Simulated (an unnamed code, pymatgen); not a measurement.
# From a powder pattern to the unit cell

Radiation: Cu Kα (mean) X-rays, λ = 1.54184 Å. One phase. Its formula is RhMg5.7Sr0.3B. Its calculated density is 3.35 g/cm³.

Calculated pattern (pymatgen): kinematic powder X-ray diffraction, neutral independent atoms without anomalous dispersion, Lorentz-polarisation factor of an unpolarised beam without monochromator, no thermal factor. Listed are lines of intensity 1 or more between 0° and 80°.

2θ in degrees (relative intensity): 10.579 (58), 21.250 (4.5), 21.872 (8.4), 24.354 (37), 30.681 (6.9), 31.126 (3.3), 32.111 (5.1), 32.962 (18), 37.997 (100), 39.192 (11), 43.278 (17), 44.597 (31), 45.327 (6.3), 45.967 (6.6), 49.000 (1.8), 49.904 (1.7), 50.202 (1.6), 51.458 (10), 54.263 (1.3), 55.104 (2.5), 56.007 (4.2), 59.796 (3.1), 60.850 (5.9), 63.890 (20), 64.463 (2.9), 64.904 (10), 65.975 (2.2), 68.400 (1.3), 70.418 (1.9), 73.314 (1.4), 74.267 (1.8), 74.742 (3.3), 75.870 (12), 77.576 (2.8), 77.750 (23), 78.512 (1.4)

Q: What are the crystal system, the lattice parameters and the possible space groups?

A cell with tetragonal axes accounts for every line: 1/d² = (h² + k²)/a² + l²/c². Least squares over the listed lines gives 1/a² = 0.060560 and 1/c² = 0.014300 Å⁻².

```
2θ (°)  1/d² obs  hkl  1/d² calc
10.579   0.01430  001    0.01430
21.250   0.05720  002    0.05720
21.872   0.06056  100    0.06056
24.354   0.07486  101    0.07486
30.681   0.11776  102    0.11776
31.126   0.12112  110    0.12112
32.111   0.12870  003    0.12870
32.962   0.13542  111    0.13542
37.997   0.17832  112    0.17832
39.192   0.18927  103    0.18926
43.278   0.22880  004    0.22880
44.597   0.24224  200    0.24224
45.327   0.24982  113    0.24982
45.967   0.25654  201    0.25654
49.000   0.28936  104    0.28936
49.904   0.29944  202    0.29944
50.202   0.30280  210    0.30280
51.458   0.31710  211    0.31710
54.263   0.34993  114    0.34992
55.104   0.36000  212    0.36000
56.007   0.37094  203    0.37094
59.796   0.41806  105    0.41806
60.850   0.43151  213    0.43150
63.890   0.47105  204    0.47104
64.463   0.47862  115    0.47862
64.904   0.48447  220    0.48448
65.975   0.49878  221    0.49878
68.400   0.53160  214    0.53160
70.418   0.55933  301    0.55934
73.314   0.59974  205    0.59974
74.267   0.61318  223    0.61318
74.742   0.61990  311    0.61990
75.870   0.63592  116    0.63592
77.576   0.66030  215    0.66030
77.750   0.66280  312    0.66280
78.512   0.67375  303    0.67374
```

Cell: a = 4.0636 Å, c = 8.3624 Å; volume 138.1 Å³.

In the true structure no condition holds for general hkl: the lattice is primitive. The space group sets no further condition on zones or rows. Absences alone leave P4, P-4, P4/m, P422, P4mm, P-42m, P-4m2 and P4/mmm; intensities must choose among them.

Z = ρV/(1.6605 M) = 3.35 × 138.1/(1.6605 × 278.54) = 1.00, so Z = 1.

The pattern was computed from this structure, RhMg₅.₇Sr₀.₃B, P4/mmm (no. 123):

| site | atom | x | y | z | occupancy |
| --- | --- | --- | --- | --- | --- |
| 1b | Rh | 0 | 0 | 1/2 | 1 |
| 4i | Mg/Sr | 0 | 1/2 | 0.7525 | 0.95/0.05 |
| 1d | Mg/Sr | 1/2 | 1/2 | 1/2 | 0.95/0.05 |
| 1c | Mg/Sr | 1/2 | 1/2 | 0 | 0.95/0.05 |
| 1a | B | 0 | 0 | 0 | 1 |

The structure is made up (other elements in a known structure type) and was relaxed with DFT (PBE) in that symmetry; it need not be stable. For this simulation it was changed by hand, without relaxation: Sr replaces 0.05 of the Mg.

Run times and hardware (Mg6BRh), all on 4 threads of Arm Neoverse V2, shared host:

| program | run | level | atoms | k-mesh | cutoff | wall time |
| --- | --- | --- | --- | --- | --- | --- |
| pymatgen | X-ray powder pattern | – | – | – | – | 1.1 s |
| unnamed code | cell relaxation | PBE | 8 | 6×6×3 | 420 eV | 9.7 s |

[Logs are printed without paths, hosts, clocks, repeated set-up lines and the standing remarks that a program may print on its own settings, such as how far it seeks lower states.]

[A formula made up here can match a known compound.]
